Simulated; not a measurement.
# I on Mg(0001): change of the work function

How does I on the fcc site change the work function of Mg(0001) as the layer fills?

Program: an electronic-structure code. Level of theory: plane-wave DFT, PBE, built-in PAW. Results are calculated unless marked as measured.

Most raw output is cut from this account.

## Step 1: Starting point

The cell holds 4 atoms: 4 Mg. Its edges and angles: a = 3.210 Å, b = 3.210 Å, c = 25.820 Å, α = 90.0°, β = 90.0°, γ = 60.0°. Vacuum lies along c.

Coordinates:

```cif
data_structure
_symmetry_space_group_name_H-M 'P 1'
_symmetry_Int_Tables_number 1
_cell_length_a 3.2100
_cell_length_b 3.2100
_cell_length_c 25.8196
_cell_angle_alpha 90.000
_cell_angle_beta 90.000
_cell_angle_gamma 60.000
_cell_volume 230.40
loop_
_atom_site_label
_atom_site_type_symbol
_atom_site_fract_x
_atom_site_fract_y
_atom_site_fract_z
_atom_site_occupancy
Mg1 Mg 0.66667 0.66667 0.34857 1
Mg2 Mg 0.00000 0.00000 0.44952 1
Mg3 Mg 0.66667 0.66667 0.55048 1
Mg4 Mg 0.00000 0.00000 0.65143 1
```

## Step 2: The clean slab

The bare slab comes first, as the zero from which every change is counted. The two lowest layers are held at bulk places and the upper ones relax. The dipole correction removes the false field that a one-sided slab makes across the periodic vacuum, so each face gets a flat vacuum level of its own.

Contents of input.yaml:

```yaml
crystal:
  lattice:
    - [3.21, 0.0, 0.0]
    - [1.605, 2.7799415461, 0.0]
    - [0.0, 0.0, 25.81956]
  atoms:
    - { symbol: Mg, position: [0.6666666667, 0.6666666667, 0.3485729424] }
    - { symbol: Mg, position: [0.0, 0.0, 0.4495243141] }
    - { symbol: Mg, position: [0.6666666667, 0.6666666667, 0.5504756859] }
    - { symbol: Mg, position: [0.0, 0.0, 0.6514270576] }
kpoints:
  mp_grid: { grid: [12, 12, 1] }
hamiltonian:
  xc: pbe
scf:
  occupations: { method: fermi_dirac, width: 0.1 }
  convergence: { dr2_threshold: 1.0e-08 }
efield:
  axis: 3
  dipole_correction: true
  ramp_position: 0.97
  ramp_width: 0.06
relax:
  f_tol: 0.02
  max_steps: 60
  constraints: [{ sites: [0, 1] }]
output:
  write_potential: true
  write_density: true
  volumetric_format: npy
```

On the command line:

```
$ dft run input.yaml --threads 4 --pin off --max-ram 6144MiB --backend cpu --events-out ev --progress --plain --runs-dir out
```

Elapsed: 3.1 s, on 4 threads of Arm Neoverse V2, shared host; peak memory 0.48 GiB.

Step by step:

```
step  energy less that of the first step (eV)  largest force component (eV/Å)
   1                                   0.0000                          0.0442
   2                                  -0.0007                          0.0154
```

The run keeps the 6 symmetry operations that it works with, so distortions that break them were not tested.

The atoms that moved most (Å):

```
atom     dx     dy     dz  length
 Mg4  0.000  0.000  0.029   0.029
 Mg3  0.000  0.000  0.005   0.005
```

This step gave:

```
energy at zero smearing   : -7694.5790 eV
work function, upper face : 3.787 eV
dipole along the normal   : 2.20e-4 e·Å
```

Running mean over 2.60652 Å of the planar mean; the ramp of the sawtooth is left out. Electron's electrostatic potential energy less the Fermi level against z:

```
z (Å)  electron's electrostatic potential energy less the Fermi level (eV)
    4                                                                 3.79
    5                                                                 3.78
    6                                                                 3.64
    7                                                                 2.60
    8                                                                -2.09
    9                                                                -4.02
   10                                                                -4.04
   11                                                                -4.01
   12                                                                -3.99
   13                                                                -3.98
   14                                                                -4.00
   15                                                                -3.95
   16                                                                -3.97
   17                                                                -3.95
   18                                                                -1.31
   19                                                                 2.90
   20                                                                 3.68
   21                                                                 3.78
   22                                                                 3.79
```

The relaxation took 2 steps and lowered the energy by 7.4e-4 eV; the largest force on the free atoms ends at 0.015 eV/Å.

The work function of the upper face is 3.79 eV.

## Step 3: Adsorbate added, k-mesh 6×6×1, coverage 0.25 ML

System of this step: I/Mg(0001). The cell holds 17 atoms: 16 Mg and 1 I. Its edges and angles: a = 6.420 Å, b = 6.420 Å, c = 28.058 Å, α = 90.0°, β = 90.0°, γ = 60.0°. Vacuum lies along c.

The clean slab as it ended is repeated in the plane and the adsorbate is set on one face; the cell's size fixes the coverage, and the k-mesh shrinks with it to keep the sampling density about even. Adsorbate and upper layers relax, since the dipole depends on the height.

Contents of input.yaml:

```yaml
crystal:
  lattice:
    - [6.4199999999, 0.0, 0.0]
    - [3.21, 5.5598830922, 0.0]
    - [0.0, 0.0, 28.0579426736]
  atoms:
    - { symbol: Mg, position: [0.3333333333, 0.3333333333, 0.3207647868] }
    - { symbol: Mg, position: [0.0, 0.0, 0.4136625459] }
    - { symbol: Mg, position: [0.3333333333, 0.3333333333, 0.5067419814] }
    - { symbol: Mg, position: [0.0, 0.0, 0.6004804758] }
    - { symbol: Mg, position: [0.3333333333, 0.8333333333, 0.3207647868] }
    - { symbol: Mg, position: [0.0, 0.5, 0.4136625459] }
    - { symbol: Mg, position: [0.3333333333, 0.8333333333, 0.5067419814] }
    - { symbol: Mg, position: [0.0, 0.5, 0.6004804758] }
    - { symbol: Mg, position: [0.8333333333, 0.3333333333, 0.3207647868] }
    - { symbol: Mg, position: [0.5, 0.0, 0.4136625459] }
    - { symbol: Mg, position: [0.8333333333, 0.3333333333, 0.5067419814] }
    - { symbol: Mg, position: [0.5, 0.0, 0.6004804758] }
    - { symbol: Mg, position: [0.8333333333, 0.8333333333, 0.3207647868] }
    - { symbol: Mg, position: [0.5, 0.5, 0.4136625459] }
    - { symbol: Mg, position: [0.8333333333, 0.8333333333, 0.5067419814] }
    - { symbol: Mg, position: [0.5, 0.5, 0.6004804758] }
    - { symbol: I, position: [0.1666666667, 0.1666666667, 0.6792352132] }
kpoints:
  mp_grid: { grid: [6, 6, 1] }
hamiltonian:
  xc: pbe
scf:
  occupations: { method: fermi_dirac, width: 0.1 }
  convergence: { dr2_threshold: 1.0e-08 }
efield:
  axis: 3
  dipole_correction: true
  ramp_position: 0.97
  ramp_width: 0.06
relax:
  f_tol: 0.02
  max_steps: 60
  constraints: [{ sites: [0, 1, 4, 5, 8, 9, 12, 13] }]
output:
  dos: { projected: true, e_range: [-8, 4] }
  write_potential: true
  write_density: true
  volumetric_format: npy
  elf: true
```

Wall time 46 s (4 threads); peak memory 2.6 GiB; 3 min of CPU time.

Step by step:

```
step  energy less that of the first step (eV)  largest force component (eV/Å)
   1                                   0.0000                          0.6253
   2                                  -0.0770                          0.0550
   3                                  -0.0782                          0.0130
```

Forces are held to the 6 operations that the run works with; a distortion that breaks them can't arise in this run.

The atoms that moved most (Å):

```
atom      dx      dy      dz  length
Mg16   0.000   0.000  -0.150   0.150
 I17   0.000   0.000   0.080   0.080
Mg15   0.000   0.000  -0.055   0.055
Mg12   0.044  -0.025  -0.019   0.054
 Mg8   0.000   0.051  -0.019   0.054
 Mg4  -0.044  -0.025  -0.019   0.054
Mg11   0.014  -0.008  -0.006   0.018
 Mg3  -0.014  -0.008  -0.006   0.018
```

Final coordinates:

```
Mg I
1.0
     6.42000    0.00000    0.00000
     3.21000    5.55988    0.00000
     0.00000    0.00000   28.05794
Mg I
16 1
Direct
  0.33333 0.33333 0.32076
  0.00000 0.00000 0.41366
  0.33184 0.33184 0.50652
  0.99543 0.99543 0.59980
  0.33333 0.83333 0.32076
  0.00000 0.50000 0.41366
  0.33184 0.83632 0.50652
  0.99543 0.50913 0.59980
  0.83333 0.33333 0.32076
  0.50000 0.00000 0.41366
  0.83632 0.33184 0.50652
  0.50913 0.99543 0.59980
  0.83333 0.83333 0.32076
  0.50000 0.50000 0.41366
  0.83333 0.83333 0.50477
  0.50000 0.50000 0.59514
  0.16667 0.16667 0.68208
```

This step gave:

- energy at zero smearing: -38292.8284 eV
- work function, upper face: 4.176 eV
- work function, lower face: 3.735 eV
- dipole along the normal: -0.08694 e·Å
- step between the vacuum levels: 0.4407 eV

Running mean over 2.60652 Å of the planar mean; the ramp of the sawtooth is left out. The electron's electrostatic potential energy less the Fermi level by z:

z (Å), electron's electrostatic potential energy less the Fermi level (eV) and a bar from the least value:
```
        4       3.73 ############################
        5       3.72 ############################
        6       3.59 ############################
        7       2.56 ########################
        8      -2.12 #######
        9      -4.04 
       10      -4.05 
       11      -4.03 #
       12      -4.03 #
       13      -4.09 
       14      -4.03 #
       15      -4.06 
       16      -4.12 
       17      -4.18 
       18      -2.10 #######
       19       1.35 ####################
       20       2.61 ########################
       21       3.68 ############################
       22       4.15 ##############################
       23       4.17 ##############################
       24       4.18 ##############################
```

The density of states has structure finer than the step of the table below, so its rows give means over 0.25 eV, whole bins alone (the curve runs from -8 to 1.98 eV). Peaks (eV: height): -3.700: 18.7, -3.520: 18.0, -2.950: 14.7, -1.680: 14.6, -0.720: 19.5, 0.090: 13.4, 1.800: 17.5.

Table of density of states by energy, zero at the Fermi level; means over each step:

energy (eV), density of states (states/eV a cell) and a bar:
```
    -6.75        0.0 
    -6.50        1.2 ###
    -6.25        1.5 ####
    -6.00        1.5 ####
    -5.75        3.1 #########
    -5.50        3.4 ##########
    -5.25        3.1 #########
    -5.00        2.4 #######
    -4.75        3.7 ###########
    -4.50        6.0 #################
    -4.25        4.3 ############
    -4.00        7.5 ######################
    -3.75        7.8 ######################
    -3.50       10.3 ##############################
    -3.25        5.1 ###############
    -3.00        8.0 #######################
    -2.75        5.8 #################
    -2.50        5.6 ################
    -2.25        4.3 ############
    -2.00        6.8 ###################
    -1.75        8.6 #########################
    -1.50        5.9 #################
    -1.25        4.6 #############
    -1.00        7.6 ######################
    -0.75        9.7 ############################
    -0.50        5.8 #################
    -0.25        8.2 #######################
     0.00        7.7 ######################
     0.25        7.7 ######################
     0.50        4.2 ############
     0.75        7.4 #####################
     1.00       10.4 ##############################
     1.25        8.1 #######################
     1.50        8.6 #########################
     1.75       10.4 ##############################
```

Projected DOS per atom over height of the atomic layer and energy from the Fermi level. Layers: Mg4 Mg4 Mg4 Mg4 I from below.

Values in states/eV, 22 rows by 5 columns, each cell a mean:
```
0.08 0.10 0.10 0.11 0.08
0.11 0.11 0.11 0.11 0.07
0.23 0.17 0.16 0.23 0.12
0.13 0.09 0.07 0.14 0.12
0.14 0.14 0.16 0.15 0.13
0.14 0.14 0.16 0.15 0.17
0.26 0.23 0.22 0.26 0.20
0.23 0.26 0.26 0.22 0.35
0.41 0.29 0.29 0.34 0.45
0.27 0.23 0.17 0.23 0.51
0.39 0.37 0.35 0.19 1.31
0.24 0.21 0.21 0.11 2.32
0.29 0.27 0.27 0.25 4.06
0.26 0.24 0.29 0.33 1.43
0.24 0.20 0.23 0.26 1.03
0.14 0.23 0.19 0.21 0.31
0.16 0.24 0.21 0.21 0.19
0.06 0.15 0.16 0.08 0.04
0.03 0.11 0.12 0.04 0.02
0.00 0.00 0.00 0.00 0.00
0.00 0.00 0.00 0.00 0.00
0.00 0.00 0.00 0.00 0.00
```
Columns: height of the atomic layer (Å) from 9 to 19.1 (not evenly spaced); rows upwards: energy from the Fermi level (eV) from -7.96 to 1.95.

Electrostatic potential energy in the ca plane at fractional y = 0.000, with atoms of Mg within 0.2 Å of it. With pseudopotentials it is smooth inside the atoms' cores, unlike the true potential.

Ten even steps from '0' (-48 eV) to '9' (4 eV), each cell a mean:
```
98720047999999998400168999999999999999999999
99864578999999998743579999999999999999999999
99988889998888999888889999999999999999999999
99999999998788999999999999999999999999999999
99999999998788999999999999999999999999999999
99988889998888999887889999999999999999999999
99864478999999998743579999999999999999999999
98720047999999998400168999999999999999999999
98610037999999998400068999999999999999999999
99741158999999998631478999999999999999999999
99876788999889999877789988899999999999999999
99998899998888999988899876689999999999999999
99999999998778999999999865679999999999999999
99998899998888999988899876689999999999999999
99877788999889999877789988899999999999999999
99741158999999998621478999999999999999999999
98610037999999998300068999999999999999999999
```
Columns run along c (16.0 Å, from fractional 0.36 to 0.93 of the cell; values clipped at the 3rd and 97th percentile), rows up along a (6.4 Å). Atoms in or near the plane, at fractional coordinates: Mg at (0.41, 0.00), Mg at (0.60, 0.00), Mg at (0.41, 0.50), Mg at (0.60, 0.51).

ELF in the ca plane at fractional y = 0.000, with atoms of Mg within 0.2 Å of it. It is the smooth field of the valence electrons, not physical close to the nuclei.

Values, 9 rows by 16 columns, each cell a mean:
```
0.36 0.27 0.21 0.59 0.60 0.47 0.22 0.23 0.13 0.15 0.11 0.03 0.00 0.00 0.00 0.00
0.45 0.31 0.40 0.37 0.15 0.41 0.35 0.42 0.33 0.03 0.00 0.00 0.00 0.00 0.00 0.00
0.45 0.43 0.48 0.32 0.09 0.39 0.46 0.57 0.39 0.03 0.00 0.00 0.00 0.00 0.00 0.00
0.38 0.21 0.20 0.56 0.52 0.47 0.19 0.19 0.15 0.09 0.07 0.02 0.00 0.00 0.00 0.00
0.33 0.31 0.23 0.61 0.66 0.48 0.25 0.26 0.31 0.54 0.38 0.09 0.01 0.00 0.00 0.00
0.44 0.17 0.24 0.52 0.35 0.53 0.20 0.15 0.65 0.76 0.65 0.20 0.02 0.00 0.00 0.00
0.48 0.52 0.51 0.32 0.05 0.44 0.50 0.31 0.67 0.68 0.72 0.26 0.02 0.00 0.00 0.00
0.46 0.20 0.30 0.46 0.23 0.51 0.26 0.17 0.67 0.74 0.68 0.22 0.02 0.00 0.00 0.00
0.35 0.31 0.22 0.61 0.64 0.50 0.24 0.24 0.40 0.65 0.47 0.12 0.01 0.00 0.00 0.00
```
Columns run along c (16.0 Å, from fractional 0.36 to 0.93 of the cell), rows up along a (6.4 Å). Atoms in or near the plane, at fractional coordinates: Mg at (0.41, 0.00), Mg at (0.60, 0.00), Mg at (0.41, 0.50), Mg at (0.60, 0.51).

Valence density in the ca plane at fractional y = 0.000, with atoms of Mg within 0.2 Å of it. It is the smooth field of the valence electrons, not physical close to the nuclei.

Ten steps, logarithmic in the rise over the least value, from '0' (0 e/Å³) to '9' (23 e/Å³), each cell a mean:
```
00158841000000000389610000000000000000000000
00013310000000000134200000000000000000000000
00000000000000000011000000000000000000000000
00000000000000000000000000000000000000000000
00000000000000000000000000000000000000000000
00000000000000000011000000000000000000000000
00024310000000000145300000000000000000000000
00169841000000000389710000000000000000000000
00169951000000000489710000000000000000000000
00147620000000000256410111100000000000000000
00011100000000000011001112110000000000000000
00000000000000000000001122221000000000000000
00000000000100000000001223321000000000000000
00000000000000000000001122221000000000000000
00011100000000000011101112110000000000000000
00146620000000000156410111100000000000000000
00179951000000000499710000000000000000000000
```
Columns run along c (16.0 Å, from fractional 0.36 to 0.93 of the cell), rows up along a (6.4 Å). Atoms in or near the plane, at fractional coordinates: Mg at (0.41, 0.00), Mg at (0.60, 0.00), Mg at (0.41, 0.50), Mg at (0.60, 0.51).

The relaxation took 3 steps and lowered the energy by 0.078 eV; the largest force on the free atoms ends at 0.013 eV/Å.

By hand: a sheet of dipoles makes a step −p/(ε₀A) in the electron's potential. With e/ε₀ = 180.95 V·Å, p = -0.08694 e·Å and A = 35.69 Å², that is −180.95 × (-0.08694) / 35.69 = +0.441 eV, and the two vacuum levels of the run differ by +0.441 eV.

The covered face has 4.18 eV, +0.39 eV against the clean one; the bare back face has moved by -0.06 eV, a measure of how thin the slab is.

[end of part 1 of 2]

[Logs are printed without paths, hosts, clocks, repeated set-up lines and the standing remarks that a program may print on its own settings, such as how far it seeks lower states.]

[Hosts, paths, dates, database ids (printed as entryN), source tags and the programs' standing remarks are cut or masked in the printed files.]

[Maps of the electrostatic potential energy from the program leave out the sawtooth potential of an applied field or a dipole correction, so their vacuum need not be flat; planar profiles and work functions include it.]

[The density of states shown here was stored with 400 of the rows of the run's finer table, so its peaks can read low, often by over a quarter, or be missed, and its means over a window can be off by a tenth or more.]
